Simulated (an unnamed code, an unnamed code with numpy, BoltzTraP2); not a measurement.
## TiSn (invented, zincblende type): deformation potentials from strained cells

Aim: how do the band edges of TiSn (invented, zincblende type) move and split under small strains? The cell was relaxed beforehand at this level; its volume lies 29.0 % under that of the starting entry.

Main program and level: unnamed code; DFT PBEsol, scalar-relativistic, plane waves, PAW.

This is a report of a sequence of runs, with most program output left out.

## Step 1: The structure

Symmetry: F-43m, No. 216, cubic system. Conventional cell: a = 6.223 Å, b = 6.223 Å, c = 6.223 Å, α = 90.00°, β = 90.00°, γ = 90.00°. Nearest to Ti lie 4 Sn at 2.69 Å. Nearest to Sn lie 4 Ti at 2.69 Å. Farther neighbours are not listed.

Structure file:

```cif
data_structure
_symmetry_space_group_name_H-M 'P 1'
_symmetry_Int_Tables_number 1
_cell_length_a 4.4006
_cell_length_b 4.4006
_cell_length_c 4.4006
_cell_angle_alpha 60.000
_cell_angle_beta 60.000
_cell_angle_gamma 60.000
_cell_volume 60.26
loop_
_atom_site_label
_atom_site_type_symbol
_atom_site_fract_x
_atom_site_fract_y
_atom_site_fract_z
_atom_site_occupancy
Ti1 Ti 0.00000 0.00000 0.00000 1
Sn2 Sn 0.75000 0.75000 0.75000 1
```

## Step 2: Tight relaxation

The runs that follow take small differences, which need a base closer to rest than an ordinary relaxation gives.

Input file input.yaml:

```yaml
crystal:
  lattice:
    - [0.0, 3.1116796514, 3.1116796514]
    - [3.1116796514, 0.0, 3.1116796514]
    - [3.1116796514, 3.1116796514, 0.0]
  atoms:
    - { symbol: Ti, position: [0.0, 0.0, 0.0] }
    - { symbol: Sn, position: [0.75, 0.75, 0.75] }
kpoints:
  mp_grid: { grid: [10, 10, 10] }
hamiltonian:
  xc: pbesol
scf:
  occupations: { method: gaussian, width: 0.01 }
output:
  forces: true
  stress: true
  eigenvalues: true
relax:
  adjacent_minimum: "off"
  f_tol: 0.001
  max_steps: 60
  cell: { stress_tol: 0.01 }
```

The run is started by

```
dft run input.yaml --threads 2 --pin off --max-ram 5120MiB --backend cpu --events-out ev --progress --plain --runs-dir out
```

The job ended after 5.6 s (2 threads of Arm Neoverse V2, shared host; peak memory 0.38 GiB; 11 s of CPU time).

Little changed from the start: no atom moved by 0.005 Å and no cell edge by 0.1 %.

Numbers from this step:

| Quantity | Value |
| --- | --- |
| free energy | -8422.0208 eV |
| pressure | -0.001870 GPa |
| energy per atom | -4211.0104 eV |
| volume per atom | 30.13 Å³ |
| VBM k | 0, -0.5, -0.5 |
| CBM k | 0, -0.5, -0.5 |
| gap on the ground-state mesh | 0.1973 eV |
| direct gap on the ground-state mesh | 0.1973 eV |

## Step 3: Curvature at the band edges

Central differences along 13 directions give the curvature at each extremum. Two step lengths are used, which the caption names.

input.yaml, the sections that differ from step 2:

```yaml
scf:
  occupations: { method: gaussian, width: 0.01 }
  n_extra_bands: 8
output:
  eigenvalues: true
  eigenstates:
    kpoints:
      - [0.0, -0.5, -0.5]
      - [0.0, -0.496038086, -0.496038086]
      - [0.003961914, -0.5, -0.496038086]
      - [0.003961914, -0.496038086, -0.5]
      - [0.002801496, -0.497198504, -0.494397008]
      - [-0.002801496, -0.497198504, -0.5]
      - [0.002801496, -0.494397008, -0.497198504]
      - [-0.002801496, -0.5, -0.497198504]
      [... 98 more points cut here ...]
checkpoint:
  read: start.run
  write: ck
  compress: false
  write_wavefunctions: false
  write_every: 100000
# crystal, kpoints, hamiltonian: as in step 2
# relax: removed
```

It took 8 s on 2 threads; peak memory 0.37 GiB; 15 s of CPU time.

Numbers from this step:

```yaml
gap: 0.1973 eV
least_direct_gap_at_the_extrema: 0.1973 eV
```

Principal masses from central differences at 0.008 and 0.03 1/Å; none where several bands meet, where no mass tensor could be fitted or where the gap at the point is too small for a parabola. Band extrema:

```tsv
band	point	k1	k2	k3	valleys in the zone	degeneracy	E - E_VBM (eV)	direct gap there (eV)	m1 (m_e)	m2 (m_e)	m3 (m_e)	DOS mass of one valley (m_e)	conductivity mass (m_e)	non-parabolicity (1/eV)
conduction	X	0	-0.5	-0.5	3	1	0.1973	0.1973	3.55	3.55	5.62	4.13	4.04	-
valence	X	0	-0.5	-0.5	3	2	0	0.1973	-	-	-	-	-	-
```

The refined gap is 0.197 eV, within a few meV of the value on the ground-state mesh.

## Step 4: Strained cell: uniform, +0.5 %

Uniform scaling of the cell gives the volume potentials and the stiffness against it.

The cell differs from the one that the last finished run ended in (a 4.401 → 4.423 Å, b 4.401 → 4.423 Å, c 4.401 → 4.423 Å).

Input file input.yaml:

```yaml
crystal:
  lattice:
    - [0.0, 3.1272380497, 3.1272380497]
    - [3.1272380497, 0.0, 3.1272380497]
    - [3.1272380497, 3.1272380497, 0.0]
  atoms:
    - { symbol: Ti, position: [0.0, 0.0, 0.0] }
    - { symbol: Sn, position: [0.75, 0.75, 0.75] }
kpoints:
  mp_grid: { grid: [8, 8, 8] }
hamiltonian:
  xc: pbesol
scf:
  occupations: { method: gaussian, width: 0.01 }
  n_extra_bands: 7
output:
  forces: true
  stress: true
  eigenvalues: true
  eigenstates:
    kpoints:
      - [0.0, 0.5, 0.5]
      - [0.5, 0.0, 0.5]
      - [0.5, 0.5, 0.0]
      - [0.0, 0.5, 0.5]
      - [0.5, 0.0, 0.5]
      - [0.5, 0.5, 0.0]
  write_potential: true
  volumetric_format: npy
```

Run time: 2.5 s. Hardware: 2 threads; peak memory 0.35 GiB; 4.7 s of CPU time.

From the run's Fermi level; bands 1 to 13 are filled. Levels at the listed points:

```tsv
k1	k2	k3	band 11 (eV)	band 12 (eV)	band 13 (eV)	band 14 (eV)	band 15 (eV)	band 16 (eV)
0	0.5	0.5	-2.57	-0.1082	-0.1082	0.1079	0.9535	1.123
0.5	0	0.5	-2.57	-0.1082	-0.1082	0.1079	0.9535	1.123
0.5	0.5	0	-2.57	-0.1082	-0.1082	0.1079	0.9535	1.123
0	0.5	0.5	-2.57	-0.1082	-0.1082	0.1079	0.9535	1.123
0.5	0	0.5	-2.57	-0.1082	-0.1082	0.1079	0.9535	1.123
0.5	0.5	0	-2.57	-0.1082	-0.1082	0.1079	0.9535	1.123
```

The pressure is -0.72 GPa.

The run ends at a pressure of -0.72 GPa.

## Step 5: Strained cell: uniform, -0.5 %

The same strain reversed: the difference of the two runs gives the linear term.

The cell differs from the one that the last finished run ended in (a 4.423 → 4.379 Å, b 4.423 → 4.379 Å, c 4.423 → 4.379 Å).

Edit input.yaml of step 4 so:

```diff
@@ -2,5 +2,5 @@
   lattice:
-    - [0.0, 3.1272380497, 3.1272380497]
-    - [3.1272380497, 0.0, 3.1272380497]
-    - [3.1272380497, 3.1272380497, 0.0]
+    - [0.0, 3.0961212531, 3.0961212531]
+    - [3.0961212531, 0.0, 3.0961212531]
+    - [3.0961212531, 3.0961212531, 0.0]
   atoms:
```

It took 2.2 s on 2 threads; peak memory 0.34 GiB.

From the run's Fermi level; bands 1 to 13 are filled. Levels at the listed points:

```tsv
k1	k2	k3	band 11 (eV)	band 12 (eV)	band 13 (eV)	band 14 (eV)	band 15 (eV)	band 16 (eV)
0	0.5	0.5	-2.633	-0.0892	-0.0892	0.0888	0.9873	1.188
0.5	0	0.5	-2.633	-0.0892	-0.0892	0.0888	0.9873	1.188
0.5	0.5	0	-2.633	-0.0892	-0.0892	0.0888	0.9873	1.188
0	0.5	0.5	-2.633	-0.0892	-0.0892	0.0888	0.9873	1.188
0.5	0	0.5	-2.633	-0.0892	-0.0892	0.0888	0.9873	1.188
0.5	0.5	0	-2.633	-0.0892	-0.0892	0.0888	0.9873	1.188
```

The pressure is 0.76 GPa.

The run ends at a pressure of 0.76 GPa.

## Step 6: Strained cell: along z, +0.5 %

A stretch along z lowers the symmetry: it can split degenerate edges and shift valleys on the z axis against those on x and y.

The cell differs from the one that the last finished run ended in (a 4.379 → 4.412 Å, b 4.379 → 4.412 Å, c 4.379 → 4.401 Å).

Edit input.yaml of step 5 so:

```diff
@@ -2,5 +2,5 @@
   lattice:
-    - [0.0, 3.0961212531, 3.0961212531]
-    - [3.0961212531, 0.0, 3.0961212531]
-    - [3.0961212531, 3.0961212531, 0.0]
+    - [0.0, 3.1116796514, 3.1272380497]
+    - [3.1116796514, 0.0, 3.1272380497]
+    - [3.1116796514, 3.1116796514, 0.0]
   atoms:
```

Elapsed: 4.3 s, on 2 threads; peak memory 0.38 GiB.

From the run's Fermi level; bands 1 to 13 are filled. Levels at the listed points:

```tsv
k1	k2	k3	band 11 (eV)	band 12 (eV)	band 13 (eV)	band 14 (eV)	band 15 (eV)	band 16 (eV)
0	0.5	0.5	-2.588	-0.1178	-0.1061	0.1021	0.9609	1.145
0.5	0	0.5	-2.588	-0.1178	-0.1061	0.1021	0.9609	1.145
0.5	0.5	0	-2.605	-0.0919	-0.0919	0.0915	0.9619	1.133
0	0.5	0.5	-2.588	-0.1178	-0.1061	0.1021	0.9609	1.145
0.5	0	0.5	-2.588	-0.1178	-0.1061	0.1021	0.9609	1.145
0.5	0.5	0	-2.605	-0.0919	-0.0919	0.0915	0.9619	1.133
```

The run ends at a pressure of -0.25 GPa.

## Step 7: Strained cell: along z, -0.5 %

The opposite sign, so that central differences cancel the even orders.

The cell differs from the one that the last finished run ended in (a 4.412 → 4.390 Å, b 4.412 → 4.390 Å, γ 59.8 → 60.2°).

Edit input.yaml of step 6 so:

```diff
@@ -2,4 +2,4 @@
   lattice:
-    - [0.0, 3.1116796514, 3.1272380497]
-    - [3.1116796514, 0.0, 3.1272380497]
+    - [0.0, 3.1116796514, 3.0961212531]
+    - [3.1116796514, 0.0, 3.0961212531]
     - [3.1116796514, 3.1116796514, 0.0]
```

The job ended after 4.4 s (2 threads; peak memory 0.38 GiB).

From the run's Fermi level; bands 1 to 13 are filled. Levels at the listed points:

```tsv
k1	k2	k3	band 11 (eV)	band 12 (eV)	band 13 (eV)	band 14 (eV)	band 15 (eV)	band 16 (eV)
0	0.5	0.5	-2.622	-0.0994	-0.0874	0.0874	0.9713	1.158
0.5	0	0.5	-2.622	-0.0994	-0.0874	0.0874	0.9713	1.158
0.5	0.5	0	-2.605	-0.1137	-0.1137	0.0982	0.9712	1.17
0	0.5	0.5	-2.622	-0.0994	-0.0874	0.0874	0.9713	1.158
0.5	0	0.5	-2.622	-0.0994	-0.0874	0.0874	0.9713	1.158
0.5	0.5	0	-2.605	-0.1137	-0.1137	0.0982	0.9712	1.17
```

The run ends at a pressure of 0.24 GPa.

## Step 8: Strained cell: shear along [111], +0.5 %

A shear along [111] gives the trigonal potential and C44. The ions follow it, since the sublattices can shift against each other.

The cell differs from the one that the last finished run ended in (a 4.390 → 4.423 Å, b 4.390 → 4.423 Å, c 4.401 → 4.423 Å, α 59.9 → 59.3°, β 59.9 → 59.3°, γ 60.2 → 59.3°).

input.yaml, the sections that differ from step 7:

```yaml
crystal:
  lattice:
    - [0.0311167965, 3.1272380497, 3.1272380497]
    - [3.1272380497, 0.0311167965, 3.1272380497]
    - [3.1272380497, 3.1272380497, 0.0311167965]
  atoms:
    - { symbol: Ti, position: [0.0, 0.0, 0.0] }
    - { symbol: Sn, position: [0.75, 0.75, 0.75] }
relax:
  adjacent_minimum: "off"
  f_tol: 0.002
  max_steps: 30
# kpoints, hamiltonian, scf, output: as in step 7
```

Elapsed: 14 s, on 2 threads; peak memory 0.4 GiB.

From the run's Fermi level; bands 1 to 13 are filled. Levels at the listed points:

```tsv
k1	k2	k3	band 11 (eV)	band 12 (eV)	band 13 (eV)	band 14 (eV)	band 15 (eV)	band 16 (eV)
0	0.5	0.5	-2.62	-0.1584	-0.0834	0.0834	0.9528	1.137
0.5	0	0.5	-2.62	-0.1584	-0.0834	0.0834	0.9528	1.137
0.5	0.5	0	-2.62	-0.1584	-0.0834	0.0834	0.9528	1.137
0	0.5	0.5	-2.62	-0.1584	-0.0834	0.0834	0.9528	1.137
0.5	0	0.5	-2.62	-0.1584	-0.0834	0.0834	0.9528	1.137
0.5	0.5	0	-2.62	-0.1584	-0.0834	0.0834	0.9528	1.137
```

The relaxation ends 1.4 meV an atom lower, with a largest force component of 0.0011 eV/Å.

## Step 9: Strained cell: shear along [111], -0.5 %

The cell differs from the one that the last finished run ended in (a 4.423 → 4.379 Å, b 4.423 → 4.379 Å, c 4.423 → 4.379 Å, α 59.3 → 60.7°, β 59.3 → 60.7°, γ 59.3 → 60.7°).

Edit input.yaml of step 8 so:

```diff
@@ -2,5 +2,5 @@
   lattice:
-    - [0.0311167965, 3.1272380497, 3.1272380497]
-    - [3.1272380497, 0.0311167965, 3.1272380497]
-    - [3.1272380497, 3.1272380497, 0.0311167965]
+    - [-0.0311167965, 3.0961212531, 3.0961212531]
+    - [3.0961212531, -0.0311167965, 3.0961212531]
+    - [3.0961212531, 3.0961212531, -0.0311167965]
   atoms:
```

Elapsed: 15 s, on 2 threads; peak memory 0.4 GiB; 30 s of CPU time.

From the run's Fermi level; bands 1 to 13 are filled. Levels at the listed points:

```tsv
k1	k2	k3	band 11 (eV)	band 12 (eV)	band 13 (eV)	band 14 (eV)	band 15 (eV)	band 16 (eV)
0	0.5	0.5	-2.618	-0.1518	-0.0879	0.0879	0.9551	1.14
0.5	0	0.5	-2.618	-0.1518	-0.0879	0.0879	0.9551	1.14
0.5	0.5	0	-2.618	-0.1518	-0.0879	0.0879	0.9551	1.14
0	0.5	0.5	-2.618	-0.1518	-0.0879	0.0879	0.9551	1.14
0.5	0	0.5	-2.618	-0.1518	-0.0879	0.0879	0.9551	1.14
0.5	0.5	0	-2.618	-0.1518	-0.0879	0.0879	0.9551	1.14
```

The relaxation ends 1.5 meV an atom lower, with a largest force component of 7.5e-4 eV/Å.

## Step 10: Deformation potentials

Levels of different cells share no zero. Differences between bands need none; single edges are taken against the potential at the nuclei and a deep semicore band.

This step: DFT PBEsol, scalar-relativistic, plane waves, PAW (unnamed code with numpy post-processing).

This step gave:

```
bulk modulus                            : 49.2 GPa
conduction volume potential             : 2.489 eV, from the deepest semicore band
valence volume potential                : 1.221 eV, from the deepest semicore band
C11                                     : 40.6 GPa
C12                                     : 53.4 GPa
C44                                     : -14.3 GPa
Ξu of the X valleys                     : -2.136 eV, Herring-Vogt Xi_u of that conduction valley
volume deformation potential of the gap : 1.269 eV, dE_gap/dlnV
pressure coefficient of the gap         : -25.8 meV/GPa
```

Central differences at +-0.005; hydro per unit volume strain; trig: xy = yz = xz; mean over a degenerate set; potential at the nuclei: smooth potential under a Gaussian of 0.2 Å, mean over atoms; neither reference gives absolute potentials. Deformation, by row:

```tsv
strain	band	point	kx (Å⁻¹)	ky (Å⁻¹)	kz (Å⁻¹)	dE/d(strain), from the electrostatic potential at the nuclei (eV)	the same from the deepest semicore band (eV)	lowest branch less the mean (eV)	highest branch less the mean (eV)
hydro	conduction	X	-1.01	0	0	1.659	2.489	-	-
hydro	valence	X	-1.01	0	0	0.39	1.221	0	0
zz	conduction	X	-1.01	0	0	2.368	3.202	-	-
zz	conduction	X	0	0	-1.01	0.232	1.066	-	-
zz	valence	X	-1.01	0	0	-0.956	-0.123	-1.184	1.184
zz	valence	X	0	0	-1.01	3.077	3.91	0	0
trig	conduction	X	-1.01	0	0	-0.241	-0.224	-	-
trig	valence	X	-1.01	0	0	0.106	0.123	-6.942	6.942
```

One per cent more volume, by uniform scaling, moves the gap of 0.20 eV by +13 meV.

## Step 11: Outcome

```json
{
 "bulk modulus": "49.2 GPa",
 "conduction volume potential": "2.489 eV, from the deepest semicore band",
 "valence volume potential": "1.221 eV, from the deepest semicore band",
 "C11": "40.6 GPa",
 "C12": "53.4 GPa",
 "C44": "-14.3 GPa",
 "Ξu of the X valleys": "-2.136 eV, Herring-Vogt Xi_u of that conduction valley",
 "volume deformation potential of the gap": "1.269 eV, dE_gap/dlnV",
 "pressure coefficient of the gap": "-25.8 meV/GPa"
}
```

In words: The gap changes by 1.27 eV per unit of uniform volume strain, and by -26 meV per GPa of hydrostatic pressure. Uniform shrinking of the cell narrows the gap. A stretch along a cube axis splits the equivalent conduction valleys, which repopulates them and changes the conductivity mass. Differences between bands need no reference. Shifts of a single edge depend on the reference, and neither one used here is absolute. Spin–orbit coupling is left out, which can shift and split bands of the heavier elements. The structure was built on a prototype and is not known to exist; its stability against other structures was not tested. An elastic constant combination is negative: this structure is mechanically unstable.

[Launcher and loader lines and one remark on files are left out of these logs.]

[Logs are printed without paths, hosts, clocks, repeated set-up lines and the standing remarks that a program may print on its own settings, such as how far it seeks lower states.]

[Hosts, paths, dates, database ids (printed as entryN), source tags and the programs' standing remarks are cut or masked in the printed files.]
